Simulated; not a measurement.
Records of electronic-structure calculations.

```
5-layer 1T-PbClI (AA) in a perpendicular field
1.0
     4.46177    0.00000    0.00000
    -2.23088    3.86400    0.00000
     0.00000    0.00000   46.58313
I Pb Cl
5 5 5
Direct
  0.66667 0.33333 0.19320
  0.66667 0.33333 0.32881
  0.66667 0.33333 0.46398
  0.66667 0.33333 0.59913
  0.66667 0.33333 0.73452
  0.00000 0.00000 0.23538
  0.00000 0.00000 0.37081
  0.00000 0.00000 0.50596
  0.00000 0.00000 0.64112
  0.00000 0.00000 0.77661
  0.33333 0.66667 0.26519
  0.33333 0.66667 0.40058
  0.33333 0.66667 0.53573
  0.33333 0.66667 0.67091
  0.33333 0.66667 0.80680
# method: plane-wave DFT, PBE-D3(BJ), built-in PAW (and 2 further levels or steps)
# program: unnamed code
# settings of one run: cutoff 420 eV, 12×12×1 k-mesh, Fermi-Dirac occupations, smearing width 0.02585 eV, 5 layers, stack 5-layer 1T-PbClI (AA), PAW set soft 2
# cost: 8 runs, 60 min in all on 4 threads of Arm Neoverse V1, shared host (the runs of this entry)
# notes: The program’s warnings: xc potential rough in thin density. Semilocal functionals give gaps that are too small, and excitons are not included. Spin-orbit coupling is left out, which matters for the bands of elements this heavy.
# gap without field: 1.98 eV
# ionisation energy, upper face: 7.01 eV
# electron affinity, upper face: 5.03 eV
# step between the vacuum levels: 1.27 eV
# equivalent conductor thickness, atoms held: 23.9 Å
```

[Logs are printed without paths, hosts, clocks, repeated set-up lines and the standing remarks that a program may print on its own settings, such as how far it seeks lower states.]

[Hosts, paths, dates, database ids (printed as entryN), source tags and the programs' standing remarks are cut or masked in the printed files.]

[Maps of the electrostatic potential energy from the program leave out the sawtooth potential of an applied field or a dipole correction, so their vacuum need not be flat; planar profiles and work functions include it.]
